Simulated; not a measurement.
# Convergence of a linear-scaling basis for hcp Mg, size series (64 atoms), part 2 of 2

Aim: test how closely localised support functions follow the reference on hcp Mg, size series (64 atoms), and at what cost. A setting counts as converged where the r.m.s. difference of forces stays under 1 % of the r.m.s. force.

Kohn-Sham DFT, PBE, PAW (set soft_2), plane waves.

So far. Step 5 (Support functions medium, spacing 0.375 Å (grid laid …): Forces differ from the reference by 13 meV/Å r.m.s., 9.5 % of their size, far over a tolerance of 1 %; the energy by -4.5 meV/atom. The setting is coarser than the default on purpose.

## (6) Support functions medium, spacing 0.325 Å (grid laid 0.290 Å)

Level of this step: Kohn-Sham DFT, PBE, PAW (set soft_2), localised support functions (medium).

The grid spacing sets how fine a wave the support functions can hold. The typed value is an upper bound: the grid laid has 48×48×36 points, 0.290 Å apart at most.

Contents of input.yaml:

```yaml
crystal:
  lattice:
    - [12.836, 0.0, 0.0]
    - [-6.418, 11.1163, 0.0]
    - [0.0, 0.0, 10.422]
  atoms:
    [... the 64 atom lines of step 2 ...]
kpoints:
  mp_grid: { grid: [2, 2, 2] }
hamiltonian:
  xc: pbe
scf:
  occupations: { method: methfessel_paxton, width: 0.15 }
  eigensolver: { kind: { support_functions: { accuracy: medium, spacing: 0.325 } } }
  max_iter: 150
output:
  forces: true
  eigenvalues: true
```

Started as:

```bash
dft run input.yaml --threads 4 --pin off --max-ram 8192MiB --backend cpu --events-out ev --progress --plain --runs-dir out
```

Numbers of over 12 decimals in the logs are rounded to 6 here.

What it wrote:

```text
[...]
Crystal: 64 atoms, lattice volume = 1487.103 Å³
Basis set: ecut = 420 eV, 29123 PW (Γ), exchange–correlation on 180×180×144 points (8 copies of the dense FFT grid, shifted against one another)
Bands: 384, of which v1, the nominal top of the filled ones, is band 320 counted from 1 (319 counted from 0)
Symmetry: 1 space group operations
k-points: 8
[...]
SCF iter   1: F=—  HF=-123059.517566 eV  |F-HF|=—  |Δ(HF+E_count)|=         —  Δρ=7.29e-3  dr2=1.60e0  ethr=1.00e-1
[...]
SCF iter  12: F=-123123.563655 eV  HF=-123123.563656 eV  |F-HF|=2.47e-8  |Δ(HF+E_count)|=   4.31e-7  S|Δr|=    0.00e0  Δρ=1.48e-6  dr2=9.76e-9  ethr=2.63e-10
SCF 1 converged in 12 iterations: F = -123123.607959 eV  dr2 = 9.76e-9
[...]
SCF converged after 12 iterations
[...]
Free energy (F): -123123.607959 eV
[...]
Internal energy: -123123.698100 eV  (E = F + TS)
E sigma→0 (E₀):  -123123.630494 eV
Entropy (-TS):   0.090140 eV (1.408 meV/atom)
Fermi energy:    5.599870 eV
[...]
--- Forces (eV/Å), atoms counted from 1 ---
  atom   1  Mg    -0.09675998     0.28806175     0.20368503
  atom   2  Mg    -0.20048869    -0.01487706    -0.06999422
  atom   3  Mg    -0.14728898    -0.18479714    -0.02771496
  atom   4  Mg    -0.14988729     0.13647879     0.19104506
  atom   5  Mg     0.29452684    -0.18918410    -0.18472637
  atom   6  Mg     0.16489958    -0.10047173     0.13590916
  atom   7  Mg    -0.04792062    -0.02931002    -0.00579234
  atom   8  Mg     0.33598715    -0.13586420    -0.00948596
  atom   9  Mg    -0.21888212     0.07593741     0.08297758
  atom  10  Mg    -0.10134420     0.04892290     0.10610153
  atom  11  Mg     0.25035307     0.00727181    -0.21584763
  atom  12  Mg    -0.05025213     0.11387470     0.14738076
  atom  13  Mg    -0.09884664    -0.26343082    -0.10484056
  atom  14  Mg    -0.00748068     0.12945606     0.07686213
[...]
atom  63  Mg    -0.03923797    -0.02720191     0.07780602
  atom  64  Mg    -0.21934187    -0.15426082    -0.11123209
  max |Σ_I F_I| component: 2.87e-2 eV/Å
--- Band table (eV; the first three rows and the last of 8) ---
[...]
```

Run time: 5.7 min. Hardware: 4 threads of Arm Neoverse N1, shared host; peak memory 2.5 GiB; 19 min of CPU time.

Forces differ from the reference by 6.0 meV/Å r.m.s., 4.2 % of their size, over a tolerance of 1 %; the energy by -2.3 meV/atom. The setting is coarser than the default on purpose.

## (7) The ladder side by side

Differences are against the plane-wave reference (Kohn-Sham DFT, PBE, PAW (set soft_2), plane waves), whose r.m.s. force component is 0.142 eV/Å. Energies are set beside the reference only for runs with its functional, potentials and electron count. Times are for 4 threads of Arm Neoverse N1, shared host. The reference's time includes the DOS, ELF, the stress and grids, which some other runs skip.

```tsv
run	Δ force, r.m.s. (meV/Å)	share of r.m.s. force (%)	Δ energy (meV/atom)	cycles	time	host memory (GiB)
reference	-	-	-	7	6 min	5.9
support functions low	0.418	0.295	-0.438	9	6.1 min	2.9
support functions medium, spacing 0.45 Å (grid laid 0.434 Å)	1512	1066	1885	10	2.2 min	1.7
support functions medium, spacing 0.375 Å (grid laid 0.357 Å)	13.4	9.47	-4.47	11	3.9 min	2
support functions medium, spacing 0.325 Å (grid laid 0.290 Å)	5.95	4.20	-2.31	12	5.7 min	2.5
```

## (8) The reference in detail

The comparisons rest on this run, so its electronic structure is set out here.

Length of the force by element:

```tsv
element	coordination	atoms	mean length of the force (eV/Å)	spread	least	most
Mg	all	64	0.226	0.0958	0.0562	0.450
```

States in the cell by windows of 0.5 eV, zero at the Fermi level; the larger projections on atomic orbitals stand beside the total:

```tsv
from (eV)	to (eV)	total	Mg s
-10	-7	0.0	0.0
-7	-6.5	2.0	2.0
-6.5	-6	3.7	3.7
-6	-5.5	5.7	5.7
-5.5	-5	6.3	6.3
-5	-4.5	6.6	6.5
-4.5	-4	9.9	9.6
-4	-3.5	5.6	5.2
-3.5	-3	10.7	9.8
-3	-2.5	18.5	15.8
-2.5	-2	2.5	1.9
-2	-1.5	17.5	11.6
-1.5	-1	10.4	4.5
-1	-0.5	16.1	5.5
-0.5	0	12.5	4.7
0	0.5	13.6	6.3
0.5	1	18.7	5.1
1	1.5	6.0	0.3
1.5	2	20.0	3.4
```

The curve was stored every 0.10 eV, coarse against its broadening of 0.08 eV, so these counts are rough.

The stored curve holds about 128 of the 640 electrons; the rest, give or take the few that broadening carries across the Fermi level, lie in deeper levels below its range.

The levels nearest the highest filled one (over half full), pooled over k-points and spins:

```tsv
level less the highest filled one (eV)	occupation
-0.129	2.07
-0.119	2.07
-0.0876	2.05
-0.0571	1.97
-0.0487	1.94
0	1.62
0.167	0.073
0.171	0.055
0.187	-0.001
0.189	-0.007
0.192	-0.014
0.197	-0.028
```

Valence density in the ab plane at fractional z = 0.001, with atoms of Mg within 0.2 Å of it. It is the smooth field of the valence electrons, not physical close to the nuclei.

Ten steps, logarithmic in the rise over the least value, from '0' (0 e/Å³) to '9' (23 e/Å³), each cell a mean:
```
850000048851000048850000158840000158
200000013200000012100000023100000023
000000000000000000000000000000000000
000000000000000000000000000000000000
563000002541000002551000003552000002
983000058961000048972000048972000038
740000268720000168740000158730000047
000000022000000012000000011000000011
000000000000000000000000000000000000
000000000000000000000000000000000000
442000002552000001442000001442000001
983000038983000038982000038973000037
850000058840000058840000158840000158
100000012000000022100000022100000012
000000000000000000000000000000000000
000000000000000000000000000000000000
551000000342000001452000001331000002
972000027984000027983000038972000059
730000058951000048850000169840000168
000000023200000012100000023100000011
000000000000000000000000000000000000
000000000000000000000000000000000000
331000001452000002552000001441000001
973000027984000027983000038972000027
```
Columns run along a (12.8 Å), rows up along b (12.8 Å). Atoms in or near the plane, at fractional coordinates: Mg at (0.00, 0.99), Mg at (0.00, 0.25), Mg at (0.00, 0.50), Mg at (0.00, 0.76), Mg at (0.26, 0.00), Mg at (0.25, 0.24), Mg at (0.25, 0.50), Mg at (0.24, 0.75), Mg at (0.51, 0.00), Mg at (0.50, 0.25), Mg at (0.50, 0.50), Mg at (0.50, 0.75), Mg at (0.75, 0.00), Mg at (0.75, 0.25) and more.

Electrostatic potential energy in the ab plane at fractional z = 0.001, with atoms of Mg within 0.2 Å of it. With pseudopotentials it is smooth inside the atoms' cores, unlike the true potential.

Ten even steps from '0' (-74 eV) to '9' (7 eV), each cell a mean:
```
168999862158999852268999841269999851
899999987899999987899999877899999877
999999999999999999999999999999999999
999999999999999999999999999999999999
557899997668999997657999997557999998
016999861048999962027999961037999972
369999731379999841379999841379999862
899999877899999888899999888999999988
999999999999999999999999999999999999
999999999999999999999999999999999999
667999998657999998667999998667999998
027999972027999972027999972027999972
268999852269999851269999851269999851
899999887899999877899999877899999887
999999999999999999999999999999999999
999999999999999999999999999999999999
557999998767999998657899998768999997
037999973016999973016999972027999861
479999851158999852268999841269999842
999999877799999987899999877899999888
999999999999999999999999999999999999
999999999999999999999999999999999999
768999998767899998657899998668999998
027999983016899973016999972027999973
```
Columns run along a (12.8 Å; values clipped at the 3rd and 97th percentile), rows up along b (12.8 Å). Atoms in or near the plane, at fractional coordinates: Mg at (0.00, 0.99), Mg at (0.00, 0.25), Mg at (0.00, 0.50), Mg at (0.00, 0.76), Mg at (0.26, 0.00), Mg at (0.25, 0.24), Mg at (0.25, 0.50), Mg at (0.24, 0.75), Mg at (0.51, 0.00), Mg at (0.50, 0.25), Mg at (0.50, 0.50), Mg at (0.50, 0.75), Mg at (0.75, 0.00), Mg at (0.75, 0.25) and more.

## (9) Local order

These statistics describe the geometry on which the runs were made.

Density 1.74 g/cm³, 23.24 Å³ an atom.

Pair distribution function in bins of 0.1 Å:

```tsv
r (Å)	total
2.95	0.00
3.05	1.23
3.15	9.68
3.25	9.33
3.35	1.35
3.45	0.05
3.55	0.00
3.65	0.00
3.75	0.00
3.85	0.00
3.95	0.00
4.05	0.00
4.15	0.00
4.25	0.00
4.35	0.15
4.45	1.43
4.55	3.21
4.65	0.59
4.75	0.03
4.85	0.00
4.95	0.00
5.05	0.02
5.15	0.63
5.25	0.63
5.35	0.18
5.45	2.30
5.55	5.68
5.65	2.58
5.75	0.12
5.85	0.00
5.95	0.16
6.05	2.12
6.15	3.07
6.25	0.67
6.35	0.90
6.45	1.41
6.55	0.28
6.65	0.00
6.75	0.00
6.85	0.00
6.95	0.04
7.05	0.57
7.15	2.34
7.25	1.26
```

Bonds by pair of elements; cutoffs follow the first minimum of g(r), held within bounds set by covalent radii, and pairs that aren't listed don't count as bonded:

```tsv
pair A-B	cutoff (Å)	bonds	mean length (Å)	spread (Å)	shortest (Å)	B about A	A about B
Mg-Mg	3.73	384	3.20	0.066	3.02	12	12
```

How many atoms have how many bonded neighbours:

```tsv
element	mean	12
Mg	12	64
```

The first peak of g(r) lies near 3.20 Å. By these cutoffs all Mg atoms have 12 bonded neighbours.

The surroundings of Mg29, which bears the longest force, nearest first, numbered as they follow in the input and with coordinates relative to it.

```tsv
atom	x	y	z	distance (Å)	bonds	Fx	Fy	Fz (eV/Å)
Mg29	0.00	0.00	0.00	0.00	12	0.296	-0.024	-0.338
Mg30	0.10	1.87	2.40	3.04	12	0.003	0.067	0.363
Mg10	-1.49	-0.96	2.48	3.05	12	-0.102	0.050	0.112
Mg13	-3.09	0.08	-0.09	3.09	12	-0.099	-0.263	-0.109
Mg17	-1.41	2.77	-0.15	3.12	12	-0.162	0.132	0.092
Mg26	1.69	-0.86	2.51	3.15	12	0.059	-0.054	0.025
Mg9	-1.48	-2.78	-0.15	3.15	12	-0.219	0.076	0.097
Mg25	1.71	-2.74	-0.05	3.23	12	-0.005	-0.078	-0.174
Mg12	-1.51	-0.90	-2.74	3.26	12	-0.049	0.113	0.156
Mg45	3.27	0.03	-0.13	3.27	12	0.029	-0.063	0.085
Mg32	0.14	1.89	-2.68	3.28	12	-0.074	-0.143	-0.126
Mg28	1.71	-0.88	-2.68	3.29	12	-0.100	-0.170	0.041
Mg33	1.76	2.82	-0.10	3.32	12	-0.101	-0.069	-0.019
```

The column of bonds counts only the pairs Mg-Mg within 3.73 Å; other neighbours, such as metal atoms beside each other in a compound, aren't counted, and periodic images can show an atom twice.

## (10) Outcome

* free energy per atom: -1923.8041 eV/atom
* density: 1.737 g/cm³
* pressure: -0.3322 GPa
* r.m.s. force component: 0.1418 eV/Å
* wall time of the 5 DFT runs: 24 min

In words: Against plane waves at 420 eV, the forces differ by 0.42 meV/Å (0.29 %) with support functions low. Differences between support functions and plane waves include what basis error the plane-wave run still has. As the typed spacing goes from 0.325 to 0.45 Å, the force difference goes from 6.0 to 1512 meV/Å, and the time from 5.7 min to 2.2 min.

Levels near the Fermi energy are neither full nor empty under the smearing, so no gap is quoted. By these cutoffs all Mg atoms have 12 bonded neighbours.

**Limits.** The geometry was built by rule, was displaced at random and isn't relaxed at this level: its force components are 0.14 eV/Å r.m.s.

[Logs are printed without paths, hosts, clocks, repeated set-up lines and the standing remarks that a program may print on its own settings, such as how far it seeks lower states.]

[Hosts, paths, dates, database ids (printed as entryN), source tags and the programs' standing remarks are cut or masked in the printed files.]
